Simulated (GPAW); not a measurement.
# Bands by layer and vacuum level of the (110) face of zinc-blende AlP (14-atom slab), part 2 of 3

How far below the vacuum do the levels of the (110) face of zinc-blende AlP (14-atom slab) lie, and where along the normal do they sit?

GPAW 26.7.0; DFT, PBEsol, PAW datasets of GPAW, plane waves, scalar-relativistic.

So far, gap on the k-mesh (eV): step 2 (relaxing the atoms) 0.937.

## (3) Layer-resolved bands, DOS and potential

This is the main run. States are solved along the surface zone's path and weighed by where they lie along the normal, since photoemission sees the top layers.

The input, run.py:

```python
import json
import numpy as np
from ase import Atoms
from ase.parallel import paropen
from gpaw import GPAW, PW, FermiDirac, Mixer, MixerDif, setup_paths

setup_paths.insert(0, '.')
atoms = Atoms(['P', 'Al', 'Al', 'P', 'Al', 'P', 'Al', 'P', 'Al', 'P', 'Al', 'P', 'Al', 'P'],
              cell=[[3.862924, 0.0, 0.0], [0.0, 5.463, 0.0], [0.0, 0.0, 25.888773]],
              scaled_positions=[[0.5, 0.273512, 0.731112], [0.0, 0.068799, 0.706415], [0.5, 0.490298, 0.652061], [1.0, 0.741765, 0.648636], [0.0, 0.0, 0.574606], [0.5, 0.25, 0.574606], [0.5, 0.5, 0.5], [1.0, 0.75, 0.5], [0.0, 0.0, 0.425394], [0.5, 0.25, 0.425394], [0.5, 0.490298, 0.347939], [1.0, 0.741765, 0.351364], [0.0, 0.068799, 0.293585], [0.5, 0.273512, 0.268888]],
              pbc=(True, True, True))
params = dict(mode=PW(420),
              xc='PBEsol',
              kpts={'size': (8, 6, 1), 'gamma': True},
              occupations=FermiDirac(0.02),
              nbands=-18,
              maxiter=200,
              txt='gs.txt',
              mixer=Mixer(0.05, 8, 80))
atoms.calc = calc = GPAW(**params)
atoms.get_potential_energy()
ef = calc.get_fermi_level()
nk, ns = len(calc.get_ibz_k_points()), calc.get_number_of_spins()
out = dict(free=atoms.get_potential_energy(force_consistent=True), ef=ef, nel=calc.get_number_of_electrons(), cell=atoms.cell[:], frac=atoms.get_scaled_positions(wrap=False),
           eig=[[calc.get_eigenvalues(k, s) for k in range(nk)] for s in range(ns)], forces=atoms.get_forces(apply_constraint=False))
out['v'] = calc.get_electrostatic_potential().mean(axis=(0, 1))
out['site_potential'] = calc.get_atomic_electrostatic_potentials()
dos = calc.dos(shift_fermi_level=False)
e = ef + np.arange(-30, 12, 0.05)
out['e'], out['dos'] = e - ef, dos.raw_dos(e, width=0.12)
kpts = [[0.5, 0.0, 0.0], [0.45, 0.0, 0.0], [0.4, 0.0, 0.0], [0.35, 0.0, 0.0], ..., [0.5, 0.0625, 0.0]]  # list cut here
bands = calc.fixed_density(kpts=kpts, symmetry='off', txt='bands.txt', convergence={'bands': -4})
out['band_e'] = [[bands.get_eigenvalues(k, s) for k in range(len(kpts))] for s in range(ns)]
bands.write('bands.gpw', mode='all')
with paropen('out.json', 'w') as f:
    json.dump(out, f, default=lambda a: a.tolist())
```

The run is started by

```bash
gpaw-setup -f PBEsol P > setup.log
gpaw-setup -f PBEsol Al > setup.log
OMP_NUM_THREADS=1 mpirun -n 4 gpaw python run.py > run.log
```

Numbers of over 12 decimals in the logs are rounded to 6 here.

What it wrote:

```text
__  _  _
 | _ |_)|_||  |
 |__||  | ||/\| - 26.7.0

units:  Angstrom and eV
cores:  4
OpenMP: True

Versions:

Paths:

Git-hashes:

OMP_NUM_THREADS: 1

Environment variables:
  GPAW_CPUPY:          False
  GPAW_DEBUG:          False
  GPAW_MPI_BACKEND:    cgpaw
  GPAW_MPI_OPTIONS:    None
  GPAW_NO_C_EXTENSION: False
  GPAW_NO_GPU_MPI:     False
  GPAW_TRACE:          False
  GPAW_USE_GPUS:       False

Input parameters:
  mode=PW(ecut=420.0),
  kpts=MonkhorstPack(size=(8, 6, 1), gamma=True),
  maxiter=200,
  mixer=Pulay(name='pulay', nmaxold=8, beta=0.05, weight=80, sigma=0.015, g_ss=None),
  nbands=-18,
  occupations=Occupations(name='fermi-dirac', width=0.02, fixmagmom=False),
  xc=XC(name='PBEsol')

Diagonalizing LCAO Hamiltonian
Converting LCAO to pw mode
    .--------.
   /|        |
  / |        |
 *  |        |
 |  |        |
 |  |        |
 |  |        |
 |  |        |
 |  |        |
 |  |        |
 |  |        |
 |  | P      |
 AlP|        |
 |  |  Al    |
 |  |        |
 |  |        |
 |  | P      |
 AlP|        |
 |  |  Al    |
 |  |        |
 |  |        |
 Al | P      |
 | P|  Al    |
 |  |        |
 |  |        |
 Al |        |
 |  | P      |
 |  |        |
 |  |        |
 |  |        |
 |  |        |
 |  |        |
 |  .--------.
 | /        /
 |/        /
 *--------*

Atoms  # Å, Bohr magnetons
|    | symbol |        x |        y |         z |    initial magnetic moments |
|----|--------|----------|----------|-----------|-----------------------------|
|  0 |      P | 1.931462 | 1.494196 | 18.927593 | ( 0.0000,  0.0000,  0.0000) |
|  1 |     Al | 0.000000 | 0.375849 | 18.288218 | ( 0.0000,  0.0000,  0.0000) |
|  2 |     Al | 1.931462 | 2.678498 | 16.881059 | ( 0.0000,  0.0000,  0.0000) |
|  3 |      P | 3.862924 | 4.052262 | 16.792390 | ( 0.0000,  0.0000,  0.0000) |
|  4 |     Al | 0.000000 | 0.000000 | 14.875844 | ( 0.0000,  0.0000,  0.0000) |
|  5 |      P | 1.931462 | 1.365750 | 14.875844 | ( 0.0000,  0.0000,  0.0000) |
|  6 |     Al | 1.931462 | 2.731500 | 12.944387 | ( 0.0000,  0.0000,  0.0000) |
|  7 |      P | 3.862924 | 4.097250 | 12.944387 | ( 0.0000,  0.0000,  0.0000) |
|  8 |     Al | 0.000000 | 0.000000 | 11.012929 | ( 0.0000,  0.0000,  0.0000) |
|  9 |      P | 1.931462 | 1.365750 | 11.012929 | ( 0.0000,  0.0000,  0.0000) |
| 10 |     Al | 1.931462 | 2.678498 |  9.007714 | ( 0.0000,  0.0000,  0.0000) |
| 11 |      P | 3.862924 | 4.052262 |  9.096383 | ( 0.0000,  0.0000,  0.0000) |
| 12 |     Al | 0.000000 | 0.375849 |  7.600555 | ( 0.0000,  0.0000,  0.0000) |
| 13 |      P | 1.931462 | 1.494196 |  6.961180 | ( 0.0000,  0.0000,  0.0000) |

Unit cell  # Å
| periodic |        x |        y |         z |   lengths |    angles |
|----------|----------|----------|-----------|-----------|-----------|
|      yes | 3.862924 | 0.000000 |  0.000000 |  3.862924 | 90.000000 |
|      yes | 0.000000 | 5.463000 |  0.000000 |  5.463000 | 90.000000 |
|      yes | 0.000000 | 0.000000 | 25.888773 | 25.888773 | 90.000000 |

Number of symmetries: 4
Symmetry operations  # r_c * U_cc + t_c -> r_c
|   | kind |            matrix            |
|---|------|------------------------------|
| 0 |  E   |  1, 0, 0,  0, 1, 0,  0, 0, 1 |
| 1 |  σ   |  1, 0, 0,  0, 1, 0,  0, 0,-1 |
| 2 |  σ   | -1, 0, 0,  0, 1, 0,  0, 0, 1 |
| 3 |  C2  | -1, 0, 0,  0, 1, 0,  0, 0,-1 |

BZ-sampling:
  Number of BZ points: 48
  Number of IBZ points: 20

  Monkhorst-Pack size: [8, 6, 1]
  Monkhorst-Pack shift: [0.0625, 0.083333, 0.0]

K-points  # in reciprocal-cell coordinates
|     |                                coordinates |     weight |
|-----|--------------------------------------------|------------|
|   0 | (  0.00000000,   0.00000000,   0.00000000) | 0.02083333 |
|   1 | (  0.00000000,   0.16666667,   0.00000000) | 0.04166667 |
|   2 | (  0.00000000,   0.33333333,   0.00000000) | 0.04166667 |
|   3 | (  0.00000000,   0.50000000,   0.00000000) | 0.02083333 |
|   4 | (  0.12500000,   0.00000000,   0.00000000) | 0.04166667 |
|   5 | (  0.12500000,   0.16666667,   0.00000000) | 0.08333333 |
|   6 | (  0.12500000,   0.33333333,   0.00000000) | 0.08333333 |
|   7 | (  0.12500000,   0.50000000,   0.00000000) | 0.04166667 |
|   8 | (  0.25000000,   0.00000000,   0.00000000) | 0.04166667 |
|   9 | (  0.25000000,   0.16666667,   0.00000000) | 0.08333333 |
| ... |                                            |            |
|  19 | (  0.50000000,   0.50000000,   0.00000000) | 0.02083333 |

Plane wave coefficients: 10744
Cutoff: 420.0 eV

Spin-components: 1 (collinear spins)
Bands:           46
Projectors:      70
Spin-degeneracy: 2
Datatype:        complex128

  Storage: CPU
  Wave functions: 157_577_600 bytes (39_394_400 per core)
  Projectors: 113_044_800 bytes (28_261_200 per core)

Parallelization:
  kpt:    4
  domain: 1
  band:   1

Density:
  Valence electrons: 56.0
  Components: 1
  Grid points: [ 20  27 125]
  Charge: 0.0  # |e|

Potential:
  Grid points: [ 20  27 125]

species:
  P:
    name:    Phosphorus
    Z:       15.0
    valence: 5
    core:    10
    charge:  0.0  # [|e|]
    compensation charges:
      type: gauss
      rc: 0.30  # [Å]
      lmax: 2
    cutoffs:
      filter: 1.69  # [Å]
      core: 1.81  # [Å]
    projectors
    | kind |    occ | energy [eV] | rcut [Å] |
    |------|--------|-------------|----------|
    |   3s |  2.000 |     -13.916 |    0.953 |
    |   3p |  3.000 |      -5.479 |    0.953 |
    |    s |        |      13.296 |    0.953 |
    |    p |        |      21.732 |    0.953 |
    |    d |        |       0.000 |    0.953 |

    Using partial waves for P as LCAO basis

  Al:
    name:    Aluminium
    Z:       13.0
    valence: 3
    core:    10
    charge:  0.0  # [|e|]
    compensation charges:
      type: gauss
      rc: 0.34  # [Å]
      lmax: 2
    cutoffs:
      filter: 1.91  # [Å]
      core: 2.36  # [Å]
    projectors
    | kind |    occ | energy [eV] | rcut [Å] |
    |------|--------|-------------|----------|
    |   3s |  2.000 |      -7.715 |    1.085 |
    |   3p |  1.000 |      -2.689 |    1.085 |
    |    s |        |      19.497 |    1.085 |
    |    p |        |      24.522 |    1.085 |
    |    d |        |       0.000 |    1.085 |

    Using partial waves for Al as LCAO basis

Reference energy: -111139.136288  # eV

eigensolver:
  PPCG
  Converge bands: occupied
  niter=2

density mixing:
  Pulay-Mixer
  Linear mixing parameters: 0.05
  Old densities: 8
  Fourier metric: weight=80, sigma=0.015

occupation numbers:
  Fermi-Dirac:
    width: 0.0200  # eV

poisson solver:
  ecut: 3360.0  # eV

xc functional:
  name: PBEsol with 2 nearest neighbor stencil

Initialization done in: 2.370 s

convergence criteria:
- Maximum [total energy] change in last 3 cyles: 0.0005 eV / valence electron
- Maximum integral of absolute [dens]ity change: 0.0001 electrons / valence electron
- Maximum integral of absolute [eigenst]ate change: 4e-08 eV^2 / valence electron
maximum number of iterations: 200

SCF iterations
|iter     |     time |      energy | eigst |  dens |
|---------|----------|-------------|-------|-------|
|iter:   1|       0s |  -76.323441 | -0.15 |       |
|iter:   2|       5s |  -76.044422 | -1.66 | -0.77 |
|iter:   3|      10s |  -74.589808 | -1.98 | -0.81 |
|iter:   4|      15s |  -74.156019 | -1.88 | -1.00 |
|iter:   5|      20s |  -74.124509 | -2.64 | -1.27 |
|iter:   6|      25s |  -74.120537 | -3.55 | -1.48 |
|iter:   7|      30s |  -74.108975c| -3.24 | -1.57 |
|iter:   8|      35s |  -74.106126c| -4.03 | -2.09 |
|iter:   9|      40s |  -74.104315c| -4.04 | -2.28 |
|iter:  10|      45s |  -74.104175c| -4.88 | -2.64 |
|iter:  11|      50s |  -74.104065c| -5.46 | -2.83 |
|iter:  12|      55s |  -74.104042c| -5.77 | -2.96 |
|iter:  13|      60s |  -74.104039c| -6.63 | -3.55 |
|iter:  14|      65s |  -74.104041c| -6.93 | -3.64 |
|iter:  15|      70s |  -74.104040c| -7.55c| -4.02c|

Converged in 15 steps
SCF loop duration: 74.329 s (4.955 s/step)
Energy contributions relative to reference atoms: (reference = -111139.136288)

Energy contributions:
  Kinetic:          92.791580
  Coulomb:         -82.935430
  Zero:             -0.132460
  External:          0.000000
  Xc:              -83.827730
  Entropy:          -0.000000
  Spinorbit:         0.000000
  ----------------------------
  Free energy:     -74.104040
  Extrapolated:    -74.104040

dipole moment: (-57.826763, -30.838681, 0.000020)  # |e|*Ang

Fermi level: -0.073
Eigenvalues  # (at kpt = [0.000, 0.000, 0.000])
| band index |      eig [eV] | occ [0-2] |
|------------|---------------|-----------|
|          0 |       -11.927 |     2.000 |
|        ... |               |           |
|         20 |        -1.617 |     2.000 |
|         21 |        -1.462 |     2.000 |
|         22 |        -1.316 |     2.000 |
|         23 |        -0.907 |     2.000 |
|         24 |        -0.763 |     2.000 |
|         25 |        -0.675 |     2.000 |
|         26 |        -0.654 |     2.000 |
|         27 |        -0.547 |     2.000 |
|         28 |         1.079 |     0.000 |
|         29 |         1.475 |     0.000 |
|         30 |         1.990 |     0.000 |
|         31 |         2.209 |     0.000 |
|         32 |         2.576 |     0.000 |
|         33 |         2.605 |     0.000 |
|         34 |         3.187 |     0.000 |
|         35 |         3.466 |     0.000 |
|        ... |               |           |
|         45 |         5.206 |     0.000 |

Gap: 0.938 eV
Transition (v -> c):
  (s=0, k=0, n=27, [0.00, 0.00, 0.00]) -> (s=0, k=16, n=28, [0.50, 0.00, 0.00])
Direct/indirect transitions are different
Direct gap: 1.320 eV
Transition at: (s=0, k=16, n=27, [0.50, 0.00, 0.00])

Forces  # eV/Ang
|        x |        y |        z |
|----------|----------|----------|
| -0.00000 | -0.01341 | -0.00117 |  # P    0
|  0.00000 |  0.02087 |  0.00857 |  # Al   1
|  0.00000 |  0.00445 |  0.01470 |  # Al   2
| -0.00000 |  0.01541 |  0.02200 |  # P    3
|  0.00000 | -0.11067 | -0.12792 |  # Al   4
|  0.00000 |  0.08782 |  0.16951 |  # P    5
|  0.00000 |  0.01219 |  0.00000 |  # Al   6
|  0.00000 | -0.01916 |  0.00000 |  # P    7
|  0.00000 | -0.11067 |  0.12792 |  # Al   8
|  0.00000 |  0.08782 | -0.16951 |  # P    9
|  0.00000 |  0.00445 | -0.01470 |  # Al  10
| -0.00000 |  0.01541 | -0.02200 |  # P   11
|  0.00000 |  0.02087 | -0.00857 |  # Al  12
| -0.00000 | -0.01341 |  0.00117 |  # P   13

Force computation time: 1.068  # s

timing:  # [seconds]
  Total:  292.919  # ━━━━━━━━━━━━━━━━━━━━━━━━━━━━━━━━━━━━━━━━━━━━━━━━━━━━━━━━
  Init:     1.911  # ╸
  SCF:     74.329  # ━━━━━━━━━━━━━━
  Forces:   1.068  #

Max RSS: 521.941  # MiB
```

It took 4.9 min on 4 MPI ranks of Arm Neoverse V1, shared host; 20 min of CPU time.

This step gave:

```
free energy                                                         : -74.1040 eV
Fermi energy                                                        : -0.07313 eV
gap on the k-mesh                                                   : 0.9382 eV
ionisation potential, upper face                                    : 5.717 eV
upper vacuum level less the lowest empty level (Kohn–Sham affinity) : 4.778 eV
ionisation potential, lower face                                    : 5.717 eV
```

A(k,E), total over k along the path and E. Zero: valence-band maximum.

Ten even steps from '_' (0.1 eV⁻¹) to '@' (11.2 eV⁻¹), each cell a mean:
```
::::::::::::--++==========----==========++**++==----==++++++==--::::::::::
::::::------==--====----::----------====++======----==++++--::::::::::::::
----------++++++--::::::--==------------========++==------====----====----
--::::--==--::::------------========++==::::::............::--==----::::--
------::..::::..::::::::::::::::::::::::........::::::..........::::------
........::..____....::::::......______________________........::..........
....::..____________....________________________________________..::::....
....__________________________________________________________________....
__________________..::......______________________________________________
..........::::--==++++++++++++++==------------::::::::::::::::::::::::....
::::::::::----==============++**%%@@@@@@****++++====------------::::::::::
==============--------------====++++****##==::--========----====----======
++++++======++==========++======::..__..--++==::::----------====++======++
==------====------::::::..::::..............--==::::::--------==++++++====
::::::--====++----::::----::............::::....----::::::::::::......::::
__..::----::..............__..............::::::..________________________
----::::..................................::::----::..____________....::--
========----::::......::::--::::..........::::--++============++++****++==
........____........................::........__..::--------------::......
______________________________________________________......______________
__________________________________________________________________________
__________________________________________________________________________
```
Columns: k along the path (Å⁻¹) from 0 to 2.78 (not evenly spaced); rows upwards: E (eV) from -7.23 to 4.94.

A(k,E), top over k along the path and E. Zero: valence-band maximum.

Ten even steps from '_' (0.02 eV⁻¹) to '@' (3.34 eV⁻¹), each cell a mean:
```
::::::......--++========------==========++**++==--======++++==::::..::::::
::::::----------==----------------======++======------====::::::::::::::::
--------==++++++--::::::----------------==------====------====--======----
--::::----::::::----------==============--::::::............::------::::--
::::::::..::::::::::::::::::::::------::::....::::----::::::......::::::::
........::..__....::::::::::....______________________......::--::..__....
::::::..____________..__________________________________________..::::::::
....__________________________________________________________________....
__________________............____________________________________________
::::::::::::::--==++++++++++++++========--------------------------::::::::
--------------============++++**%%@@@@@@**++++======----------------------
++++======--==--------------====++++==++**==::::----==------------====++++
----------======++++====++==----::..__..::++==--------------======--------
::::::::----------::::....::::..............--==::::::----------======::::
----::--======----::::----::........::::::::....----::::::::::......::----
__..::----::............__..................----..________________________
------::::..................................::::----..____________....----
======--::::::::........::::::..............::::--============++******++==
....____________..........__..................____::------------::........
______________________________________________________......______________
__________________________________________________________________________
__________________________________________________________________________
```
Columns: k along the path (Å⁻¹) from 0 to 2.78 (not evenly spaced); rows upwards: E (eV) from -7.23 to 4.94.

(Part 2 of 3 ends here.)

[Logs are printed without paths, hosts, clocks, repeated set-up lines and the standing remarks that a program may print on its own settings, such as how far it seeks lower states.]

[Hosts, paths, dates, database ids (printed as entryN), source tags and the programs' standing remarks are cut or masked in the printed files.]

[Maps of the electrostatic potential energy from the unnamed code leave out the sawtooth potential of an applied field or a dipole correction, so their vacuum need not be flat; work functions include it.]
